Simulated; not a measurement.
# Sc2CCl2 MXene monolayer in a perpendicular field, part 2 of 3

Wanted: the out-of-plane response of the Sc2CCl2 MXene monolayer. A positive field points along +c.

Plane-wave DFT, RPBE-D3(BJ), built-in PAW.

So far. Step 2 (Relaxing the slab): The lattice constant a goes from 3.226 to 3.269 Å.

In doubt: Bader basins on short bonds can need a finer grid (steps 3, 8), which would bear on Bader charges.

### Step 3. Atoms held, field 0

A sawtooth potential applies the field, turning back in the middle of the vacuum. With the dipole correction the typed value is the field outside the slab. The induced dipole is small, so the SCF threshold is tight.

The cell differs from the one that the last finished run ended in (c 35.858 → 23.741 Å).

input.yaml reads:

```yaml
crystal:
  lattice:
    - [3.2694541033, 0.0, 0.0]
    - [-1.6347270516, 2.8314303099, 0.0]
    - [0.0, 0.0, 23.7405457659]
  atoms:
    - { symbol: Cl, position: [0.3333333333, 0.6666666667, 0.3790982772] }
    - { symbol: Sc, position: [0.6666666667, 0.3333333333, 0.449629754] }
    - { symbol: C, position: [0.0, 0.0, 0.5] }
    - { symbol: Sc, position: [0.3333333333, 0.6666666667, 0.550370246] }
    - { symbol: Cl, position: [0.6666666667, 0.3333333333, 0.6209017228] }
kpoints:
  mp_grid: { grid: [18, 18, 1] }
  band_path:
    path: [[0, 0, 0], [0.5, 0, 0], [0.33333333, 0.33333333, 0], [0, 0, 0]]
    npoints: 16
hamiltonian:
  xc: rpbe
  dispersion: d3bj
scf:
  occupations: { method: fermi_dirac, width: 0.02585 }
  convergence: { dr2_threshold: 1.0e-10 }
efield:
  axis: 3
  dipole_correction: true
  ramp_position: 0.97
  ramp_width: 0.06
  amplitude: 0
output:
  dos: { projected: true, e_range: [-6, 5] }
  bader: true
  write_potential: true
  write_density: true
  volumetric_format: npy
  elf: true
```

Command:

```
$ dft run input.yaml --threads 2 --pin off --max-ram 3072MiB --backend cpu --events-out ev --progress --plain --runs-dir out
```

Numbers of over 12 decimals in the logs are rounded to 6 here.

What it wrote:

```text
[...]
Crystal: 5 atoms, lattice volume = 219.772 Å³
Basis set: ecut = 420 eV, 4351 PW (Γ)
Bands: 25, of which v1, the nominal top of the filled ones, is band 20 counted from 1 (19 counted from 0)
Symmetry: 6 space group operations
k-points: 37 of 324 (time reversal used)
[...]
SCF iter   1: F=—  HF=-6713.823368 eV  |F-HF|=—  |Δ(HF+E_count)|=         —  Δρ=2.56e-3  dr2=3.87e-2  ethr=1.77e-3  p=-0.000 e·Å  D=-2.37e-15 V/Å  ΔV_dip=0.00 eV  dr2_dipole=1.09e-9  V_vac-E_F(+/−)=5.94/5.94 eV  ⟨swp⟩=6.4  Hψ=4521  notcnv=0
efield: sawtooth ramp at fractional position 0.9700 (set: `efield.ramp_position`, or a place that a band, a saddle search or an elastic batch's reference lends), width 0.0600; the density the first Hamiltonian is built on has a dipole p = -0.000 e·Å; the dipole correction subtracts the counter field D = -2.37e-15 V/Å, which shifts the + side's vacuum level by +0.00 eV against the − side's; the planar-averaged density in the ramp window peaks in size at 4.0e-6 e/Å³
[...]
SCF iter   2: F=—  HF=-6713.829705 eV  |F-HF|=—  |Δ(HF+E_count)|=   6.34e-3  Δρ=2.63e-3  dr2=5.35e-2  ethr=9.67e-5  p=-0.000 e·Å  D=-2.12e-5 V/Å  ΔV_dip=0.00 eV  dr2_dipole=1.70e-9  V_vac-E_F(+/−)=5.29/5.29 eV  ⟨swp⟩=3.2  Hψ=1902  notcnv=0  defer=32
[...]
SCF iter  13: F=-6713.820546 eV  HF=-6713.820546 eV  |F-HF|=1.09e-11  |Δ(HF+E_count)|=  7.64e-11  Δρ=8.10e-8  dr2=2.27e-11  ethr=1.00e-12  p=-0.000 e·Å  D=-4.59e-8 V/Å  ΔV_dip=0.00 eV  dr2_dipole=1.08e-13  V_vac-E_F(+/−)=5.45/5.45 eV  ⟨swp⟩=2.3  Hψ=1730  notcnv=0
SCF 1 converged in 13 iterations: F = -6713.820546 eV  dr2 = 2.27e-11
[...]
NSCF: frozen V_eff on 49 k-points
efield: sawtooth ramp at fractional position 0.9700 (kept from the solve that this one continues, or follows in the run), width 0.0600; the density the first Hamiltonian is built on has a dipole p = -0.000 e·Å; the dipole correction subtracts the counter field D = -4.59e-8 V/Å, which shifts the + side's vacuum level by +0.00 eV against the − side's; the planar-averaged density in the ramp window peaks in size at 6.8e-7 e/Å³
WARN: The output density's exchange-correlation potential varies sharply where the density is thin. Do not read a vacuum level from v_tot or v_xc, or from such a field of the output density. On a cell that repeats whose density bears no net charge and no dipole along the vacuum's axis use v_es (v_loc + v_h of the components); under efield.dipole_correction with no amplitude use v_es + v_field, which holds any externa [...]
SCF converged after 13 iterations
Free energy (F): -6713.820546 eV
[...]
Internal energy: -6713.820546 eV  (E = F + TS)
E sigma→0 (E₀):  -6713.820546 eV
Fermi energy:    -0.069152 eV
Dipole field:    D = 0.000000 V/Å  (p = 0.000000 e·Å, saw-weighted, corrected)
Work function:   Φ+ = 5.4495 eV   Φ− = 5.4495 eV
Levels:          The Fermi level and band energies are counted from a zero that moves with the ramp; work functions are not
[...]
--- Band table (eV; the first three rows and the last of 37) ---
  k-point 0: bands = [... 16 lower, -2.4064, -1.6380, -0.4445, -0.4445, 2.3272, 2.3272, 2.4075, 3.8207, ... 1 higher]
  k-point 1: bands = [... 16 lower, -2.4296, -1.6014, -0.5767, -0.4791, 2.2477, 2.3866, 2.4490, 3.7504, ... 1 higher]
  k-point 2: bands = [... 16 lower, -2.4963, -1.5459, -0.8899, -0.5627, 2.0092, 2.5522, 2.5747, 3.6528, ... 1 higher]
  k-point 36: bands = [... 16 lower, -3.9489, -2.0861, -2.0861, -1.1660, 2.7606, 3.2388, 3.2388, 4.1857, ... 1 higher]
--- Bader charges: 5 sites ---
  site symbol  charge [e]  shift [e]
     0     Cl     -0.6913     0.0003
     1     Sc      1.7215     0.0003
     2      C     -2.0603     0.0000
     3     Sc      1.7214     0.0003
     4     Cl     -0.6914     0.0003
  estimated error of the sums over rays = 7.9e-4 e
```

Run time: 68 s. Hardware: 2 threads of Arm Neoverse N1, shared host; peak memory 0.54 GiB.

This step gave:

```yaml
dipole_along_the_normal: 4.56e-7 e·Å
gap_along_the_path: 0.7524 eV
smallest_direct_gap_along_the_path: 1.055 eV
ionisation_energy_upper_face: 5.825 eV
electron_affinity_upper_face: 5.072 eV
gap_the_smaller_of_path_and_mesh: 0.7524 eV
```

Running mean over a fixed 2.5 Å (it still follows the layers) of the planar mean; the ramp of the sawtooth is left out. The electron's electrostatic potential energy less the Fermi level by z:

```csv
z (Å),electron's electrostatic potential energy less the Fermi level (eV)
3,5.45
4,5.45
5,5.45
6,5.43
7,4.99
8,0.744
9,-3.46
10,-7.84
11,-7.86
12,-8.39
13,-7.64
14,-7.49
15,-2.25
16,2.12
17,5.26
18,5.44
19,5.45
20,5.45
```

The density of states has structure finer than the step of the table below, so its rows give means over 0.25 eV, whole bins alone (the curve runs from -6 to 2.35 eV). Peaks (eV: height): -5.090: 7.20, -4.130: 11.8, -3.960: 9.00, -3.880: 12.6, -1.450: 10.6, -1.370: 12.2, -1.230: 9.44.

Density of states against energy, zero at the Fermi level of the run, which the smearing sets inside the gap; means over each step:

```csv
energy (eV),density of states (states/eV a cell)
-5.75,0.267
-5.50,1.78
-5.25,3.46
-5.00,4.15
-4.75,2.41
-4.50,3.87
-4.25,6.44
-4.00,8.29
-3.75,2.86
-3.50,2.42
-3.25,3.52
-3.00,4.25
-2.75,3.56
-2.50,1.59
-2.25,3.12
-2.00,2.05
-1.75,1.70
-1.50,4.34
-1.25,6.89
-1.00,2.35
-0.75,3.02
-0.50,1.00
-0.25,0.00767
0.00,0
0.25,0.00206
0.50,0.569
0.75,0.769
1.00,0.896
1.25,1.01
1.50,1.19
1.75,1.58
2.00,0.931
```

Projected DOS per atom over height of the atomic layer and energy from the Fermi level. Layers: Cl Sc C Sc Cl from below.

Values in states/eV, 22 rows by 5 columns, each cell a mean:
```
0.03 0.34 0.03 0.34 0.03
0.05 0.58 0.08 0.58 0.05
0.04 0.48 0.06 0.48 0.04
0.03 0.39 0.04 0.39 0.03
0.02 0.33 0.02 0.33 0.02
0.00 0.04 0.00 0.04 0.00
0.00 0.00 0.00 0.00 0.00
0.08 0.17 0.49 0.17 0.08
0.10 0.52 1.46 0.52 0.10
0.24 1.13 3.38 1.13 0.24
0.17 0.42 1.16 0.42 0.17
0.19 0.37 1.23 0.37 0.19
0.45 0.20 0.61 0.20 0.45
1.45 0.22 0.08 0.22 1.45
1.75 0.21 0.06 0.21 1.75
1.06 0.12 0.05 0.12 1.06
2.51 0.32 0.14 0.32 2.51
2.45 0.40 0.31 0.40 2.45
1.12 0.19 0.09 0.19 1.12
1.62 0.27 0.11 0.27 1.62
0.93 0.16 0.05 0.16 0.93
0.07 0.02 0.01 0.02 0.07
```
Columns: height of the atomic layer (Å) from 9 to 14.7 (not evenly spaced); rows upwards: energy from the Fermi level (eV) from -5.96 to 2.32.

Electronic bands along the path, in eV, zero at the Fermi level of the run, which the smearing sets inside the gap:

```csv
point,band 17,band 18,band 19,band 20,band 21,band 22,band 23,band 24
Γ,-2.34,-1.57,-0.38,-0.38,2.40,2.40,2.48,3.89
halfway,-2.71,-1.62,-1.38,-0.67,1.21,3.14,3.34,3.81
M,-3.03,-2.37,-1.23,-0.68,0.38,3.85,4.52,4.66
halfway,-3.67,-2.28,-1.40,-1.17,1.45,3.80,4.05,4.25
K,-3.88,-2.02,-2.02,-1.10,2.83,3.31,3.31,4.25
halfway,-3.02,-1.70,-1.40,-1.00,1.79,2.33,3.67,4.16
Γ,-2.34,-1.57,-0.38,-0.38,2.40,2.40,2.48,3.89
```

Valence density in the ca plane at fractional y = 0.333, with atoms of Sc and Cl within 0.2 Å of it. It is the smooth field of the valence electrons, not physical close to the nuclei.

Values in e/Å³, 5 rows by 16 columns, each cell a mean:
```
0.0 0.0 0.0 0.0 0.0 0.1 0.3 2.2 0.5 0.2 0.3 1.2 0.5 0.0 0.0 0.0
0.0 0.0 0.0 0.0 0.0 0.0 0.5 6.1 1.3 0.1 0.5 1.1 1.0 0.0 0.0 0.0
0.0 0.0 0.0 0.0 0.0 0.1 0.3 2.3 0.5 0.2 0.3 1.3 0.5 0.0 0.0 0.0
0.0 0.0 0.0 0.0 0.0 0.4 0.4 0.2 0.4 0.4 0.2 0.2 0.1 0.0 0.0 0.0
0.0 0.0 0.0 0.0 0.0 0.4 0.4 0.2 0.4 0.4 0.2 0.2 0.1 0.0 0.0 0.0
```
Columns run along c (16.0 Å, from fractional 0.14 to 0.81 of the cell), rows up along a (3.3 Å). Atoms in or near the plane, at fractional coordinates: Sc at (0.45, 0.67), Cl at (0.62, 0.67).

Electrostatic potential energy in the ca plane at fractional y = 0.333, with atoms of Sc and Cl within 0.2 Å of it. With pseudopotentials it is smooth inside the atoms' cores, unlike the true potential.

Ten even steps from '0' (-47 eV) to '9' (5 eV), each cell a mean:
```
99999999999999999886456899888875579999999999
99999999999999999862003789998730027999999999
99999999999999999851001689999720016999999999
99999999999999999863004789988841038999999999
99999999999999999886557899888876689999999999
99999999999999988888888988777889999999999999
99999999999999987889999988767889999999999999
99999999999999988888888988777889999999999999
```
Columns run along c (16.0 Å, from fractional 0.14 to 0.81 of the cell; values clipped at the 3rd and 97th percentile), rows up along a (3.3 Å). Atoms in or near the plane, at fractional coordinates: Sc at (0.45, 0.67), Cl at (0.62, 0.67).

ELF in the ca plane at fractional y = 0.333, with atoms of Sc and Cl within 0.2 Å of it. It is the smooth field of the valence electrons, not physical close to the nuclei.

Values, 5 rows by 16 columns, each cell a mean:
```
0.00 0.00 0.00 0.00 0.00 0.02 0.19 0.30 0.39 0.39 0.30 0.15 0.76 0.84 0.49 0.05
0.00 0.00 0.00 0.00 0.00 0.00 0.02 0.04 0.49 0.48 0.13 0.28 0.70 0.71 0.63 0.08
0.00 0.00 0.00 0.00 0.00 0.02 0.19 0.30 0.41 0.40 0.28 0.15 0.76 0.84 0.50 0.05
0.00 0.00 0.00 0.00 0.00 0.10 0.59 0.75 0.21 0.42 0.50 0.14 0.28 0.37 0.10 0.00
0.00 0.00 0.00 0.00 0.00 0.10 0.60 0.77 0.22 0.44 0.51 0.13 0.25 0.33 0.08 0.00
```
Columns run along c (16.0 Å, from fractional 0.08 to 0.75 of the cell), rows up along a (3.3 Å). Atoms in or near the plane, at fractional coordinates: Sc at (0.45, 0.67), Cl at (0.62, 0.67).

The gap is 0.75 eV, with the valence edge 5.82 eV and the conduction edge 5.07 eV under the upper vacuum level.

### Step 4. Atoms held, field 0.05 V/Å

input.yaml: that of step 3 with these lines changed.

```diff
@@ -27,6 +27,4 @@
   ramp_width: 0.06
-  amplitude: 0
+  amplitude: 0.05
 output:
-  dos: { projected: true, e_range: [-6, 5] }
-  bader: true
   write_potential: true
@@ -34,2 +32 @@
   volumetric_format: npy
-  elf: true
```

What it wrote:

```text
[...]
Crystal: 5 atoms, lattice volume = 219.772 Å³
Basis set: ecut = 420 eV, 4351 PW (Γ)
Bands: 25, of which v1, the nominal top of the filled ones, is band 20 counted from 1 (19 counted from 0)
Symmetry: 6 space group operations
k-points: 37 of 324 (time reversal used)
[...]
k-point 0: bands = [... 16 lower, -2.4057, -1.6381, -0.4446, -0.4446, 2.3271, 2.3271, 2.4074, 3.8206, ... 1 higher]
  k-point 1: bands = [... 16 lower, -2.4289, -1.6015, -0.5768, -0.4791, 2.2476, 2.3866, 2.4489, 3.7502, ... 1 higher]
  k-point 2: bands = [... 16 lower, -2.4953, -1.5460, -0.8899, -0.5627, 2.0091, 2.5522, 2.5745, 3.6525, ... 1 higher]
  k-point 36: bands = [... 16 lower, -3.9313, -2.0863, -2.0860, -1.1661, 2.7605, 3.2371, 3.2404, 4.1856, ... 1 higher]
[key lines of the parts left out:]
SCF converged after 15 iterations
Free energy (F): -6713.820986 eV
Fermi energy:    -0.069196 eV
Dipole field:    D = 0.014506 V/Å  (p = 0.017618 e·Å, saw-weighted, corrected)
```

Run time: 47 s. Hardware: 2 threads; peak memory 0.53 GiB.

The dipole is 0.0176 e·Å, and the gap 0.752 eV.

### Step 5. Single point, field -0.05 V/Å

input.yaml: that of step 4 with these lines changed.

```diff
@@ -27,3 +27,3 @@
   ramp_width: 0.06
-  amplitude: 0.05
+  amplitude: -0.05
 output:
```

What it wrote:

```text
[...]
Crystal: 5 atoms, lattice volume = 219.772 Å³
Basis set: ecut = 420 eV, 4351 PW (Γ)
Bands: 25, of which v1, the nominal top of the filled ones, is band 20 counted from 1 (19 counted from 0)
Symmetry: 6 space group operations
k-points: 37 of 324 (time reversal used)
[...]
k-point 0: bands = [... 16 lower, -2.4057, -1.6381, -0.4446, -0.4446, 2.3271, 2.3271, 2.4074, 3.8206, ... 1 higher]
  k-point 1: bands = [... 16 lower, -2.4289, -1.6015, -0.5768, -0.4791, 2.2476, 2.3866, 2.4489, 3.7502, ... 1 higher]
  k-point 2: bands = [... 16 lower, -2.4953, -1.5460, -0.8899, -0.5627, 2.0091, 2.5522, 2.5745, 3.6525, ... 1 higher]
  k-point 36: bands = [... 16 lower, -3.9313, -2.0863, -2.0860, -1.1661, 2.7605, 3.2371, 3.2404, 4.1856, ... 1 higher]
[key lines of the parts left out:]
SCF converged after 15 iterations
Free energy (F): -6713.820986 eV
Fermi energy:    -0.069197 eV
Dipole field:    D = -0.014506 V/Å  (p = -0.017618 e·Å, saw-weighted, corrected)
```

Wall time 47 s (2 threads); peak memory 0.53 GiB; 86 s of CPU time.

The dipole is -0.0176 e·Å, and the gap 0.752 eV.

### Step 6. Atoms held, field 0.1 V/Å

input.yaml: that of step 5 with these lines changed.

```diff
@@ -27,3 +27,3 @@
   ramp_width: 0.06
-  amplitude: -0.05
+  amplitude: 0.1
 output:
```

What it wrote:

```text
[...]
Crystal: 5 atoms, lattice volume = 219.772 Å³
Basis set: ecut = 420 eV, 4351 PW (Γ)
Bands: 25, of which v1, the nominal top of the filled ones, is band 20 counted from 1 (19 counted from 0)
Symmetry: 6 space group operations
k-points: 37 of 324 (time reversal used)
[...]
k-point 0: bands = [... 16 lower, -2.4038, -1.6382, -0.4447, -0.4447, 2.3270, 2.3270, 2.4071, 3.8204, ... 1 higher]
  k-point 1: bands = [... 16 lower, -2.4268, -1.6015, -0.5769, -0.4793, 2.2474, 2.3864, 2.4485, 3.7494, ... 1 higher]
  k-point 2: bands = [... 16 lower, -2.4926, -1.5460, -0.8901, -0.5629, 2.0089, 2.5520, 2.5741, 3.6514, ... 1 higher]
  k-point 36: bands = [... 16 lower, -3.9139, -2.0866, -2.0860, -1.1662, 2.7602, 3.2352, 3.2419, 4.1855, ... 1 higher]
[key lines of the parts left out:]
SCF converged after 15 iterations
Free energy (F): -6713.822308 eV
Fermi energy:    -0.069332 eV
Dipole field:    D = 0.029020 V/Å  (p = 0.035245 e·Å, saw-weighted, corrected)
```

Run time: 47 s. Hardware: 2 threads; peak memory 0.53 GiB; 87 s of CPU time.

The dipole is 0.0352 e·Å, and the gap 0.752 eV.

### Step 7. Single point, field 0.2 V/Å

input.yaml: that of step 6 with these lines changed.

```diff
@@ -27,3 +27,3 @@
   ramp_width: 0.06
-  amplitude: 0.1
+  amplitude: 0.2
 output:
```

What it wrote:

```text
[...]
Crystal: 5 atoms, lattice volume = 219.772 Å³
Basis set: ecut = 420 eV, 4351 PW (Γ)
Bands: 25, of which v1, the nominal top of the filled ones, is band 20 counted from 1 (19 counted from 0)
Symmetry: 6 space group operations
k-points: 37 of 324 (time reversal used)
[...]
k-point 0: bands = [... 16 lower, -2.3964, -1.6385, -0.4451, -0.4451, 2.3262, 2.3262, 2.4057, 3.8196, ... 1 higher]
  k-point 1: bands = [... 16 lower, -2.4187, -1.6018, -0.5774, -0.4797, 2.2466, 2.3856, 2.4471, 3.7457, ... 1 higher]
  k-point 2: bands = [... 16 lower, -2.4824, -1.5463, -0.8906, -0.5634, 2.0081, 2.5512, 2.5725, 3.6467, ... 1 higher]
  k-point 36: bands = [... 16 lower, -3.8793, -2.0876, -2.0863, -1.1670, 2.7591, 3.2309, 3.2443, 4.1849, ... 1 higher]
[key lines of the parts left out:]
SCF converged after 16 iterations
Free energy (F): -6713.827595 eV
Fermi energy:    -0.069878 eV
Dipole field:    D = 0.058050 V/Å  (p = 0.070504 e·Å, saw-weighted, corrected)
```

It took 51 s on 2 threads; peak memory 0.52 GiB.

The dipole is 0.0705 e·Å, and the gap 0.752 eV.

### Step 8. Atoms held, field 0.3 V/Å

input.yaml: that of step 7 with these lines changed.

```diff
@@ -27,4 +27,6 @@
   ramp_width: 0.06
-  amplitude: 0.2
+  amplitude: 0.3
 output:
+  dos: { projected: true, e_range: [-6, 5] }
+  bader: true
   write_potential: true
@@ -32 +34,2 @@
   volumetric_format: npy
+  elf: true
```

What it wrote:

```text
[...]
Crystal: 5 atoms, lattice volume = 219.772 Å³
Basis set: ecut = 420 eV, 4351 PW (Γ)
Bands: 25, of which v1, the nominal top of the filled ones, is band 20 counted from 1 (19 counted from 0)
Symmetry: 6 space group operations
k-points: 37 of 324 (time reversal used)
[...]
k-point 36: bands = [... 16 lower, -3.8454, -2.0890, -2.0870, -1.1681, 2.7573, 3.2261, 3.2462, 4.1840, ... 1 higher]
--- Bader charges: 5 sites ---
  site symbol  charge [e]  shift [e]
     0     Cl     -0.6999     0.0003
     1     Sc      1.7181     0.0003
     2      C     -2.0603     0.0000
     3     Sc      1.7247     0.0003
     4     Cl     -0.6827     0.0003
  estimated error of the sums over rays = 7.7e-4 e
[key lines of the parts left out:]
SCF converged after 16 iterations
Free energy (F): -6713.836409 eV
Fermi energy:    -0.070787 eV
Dipole field:    D = 0.087078 V/Å  (p = 0.105760 e·Å, saw-weighted, corrected)
```

Elapsed: 80 s, on 2 threads; peak memory 0.53 GiB.

The dipole is 0.106 e·Å, and the gap 0.752 eV.

### Step 9. Response, atoms held

This step: plane-wave DFT, RPBE-D3(BJ), built-in PAW; response to a field along the normal, atoms held.

The dipoles give the slope, and the difference of two potentials shows where the field is screened.

This step gave:

```
equivalent conductor thickness p/(ε₀AE) : 6.889 Å
distance between the outer atoms        : 5.741 Å
```

Dipole of the cell against applied field:

```csv
applied field (V/Å),dipole of the cell (e·Å)
-0.050,-0.0176
0.000,4.6e-7
0.050,0.0176
0.100,0.0352
0.200,0.0705
0.300,0.106
```

Local field over the applied field, running mean. From the potentials at -0.05 and 0.05 V/Å; running mean over 2.5 Å. Table of local field over applied field by z:

```csv
z (Å),local field over applied field
5,0.999
6,0.984
7,0.869
8,0.553
9,0.258
10,0.141
11,0.105
12,0.0598
13,0.115
14,0.158
15,0.317
16,0.644
17,0.919
18,0.991
19,0.999
```

Electrons, planar mean, per unit field. Table of induced electron density by z:

z (Å), induced electron density (e/Å³ per V/Å) and a bar from the least value:
```
     4.01    0.00000 ###############
     4.45    0.00000 ###############
     4.90    0.00000 ###############
     5.34    0.00001 ###############
     5.64    0.00003 ###############
     6.08    0.00008 ###############
     6.53    0.00024 ################
     6.97    0.00061 #################
     7.42    0.00153 #####################
     7.86    0.00322 ############################
     8.31    0.00372 ##############################
     8.75    0.00166 ######################
     9.05    0.00073 ##################
     9.50   -0.00061 #############
     9.94   -0.00148 #########
    10.39    0.00076 ##################
    10.83    0.00159 #####################
    11.28    0.00059 #################
    11.72   -0.00012 ###############
    12.02    0.00012 ###############
    12.46   -0.00059 #############
    12.91   -0.00159 #########
    13.35   -0.00076 ############
    13.80    0.00148 #####################
    14.24    0.00061 #################
    14.69   -0.00073 ############
    14.99   -0.00166 ########
    15.43   -0.00372 
    15.88   -0.00322 ##
    16.32   -0.00153 #########
    16.77   -0.00061 #############
    17.21   -0.00024 ##############
    17.66   -0.00008 ###############
    18.10   -0.00003 ###############
    18.40   -0.00001 ###############
    18.84    0.00000 ###############
    19.29    0.00000 ###############
    19.73    0.00000 ###############
```

The smaller of the gaps on the path and on the k-mesh, counted as 0 under 0.03 eV. The gap stays at 0.752 eV for applied field from -0.05 to 0.3 V/Å.

By hand: between -0.05 and 0.05 V/Å the dipole changes by 0.03524 e·Å, a slope of 0.3524 e·Å²/V. A perfect conductor of thickness t has p = ε₀AEt, so t = 180.95 × 0.3524 / 9.257 = 6.89 Å (e/ε₀ = 180.95 V·Å, A in Å²).

The induced dipole is that of a conductor 6.89 Å thick.

[end of part 2 of 3]

[Logs are printed without paths, hosts, clocks, repeated set-up lines and the standing remarks that a program may print on its own settings, such as how far it seeks lower states.]

[Hosts, paths, dates, database ids (printed as entryN), source tags and the programs' standing remarks are cut or masked in the printed files.]

[Maps of the electrostatic potential energy from the program leave out the sawtooth potential of an applied field or a dipole correction, so their vacuum need not be flat; planar profiles and work functions include it.]
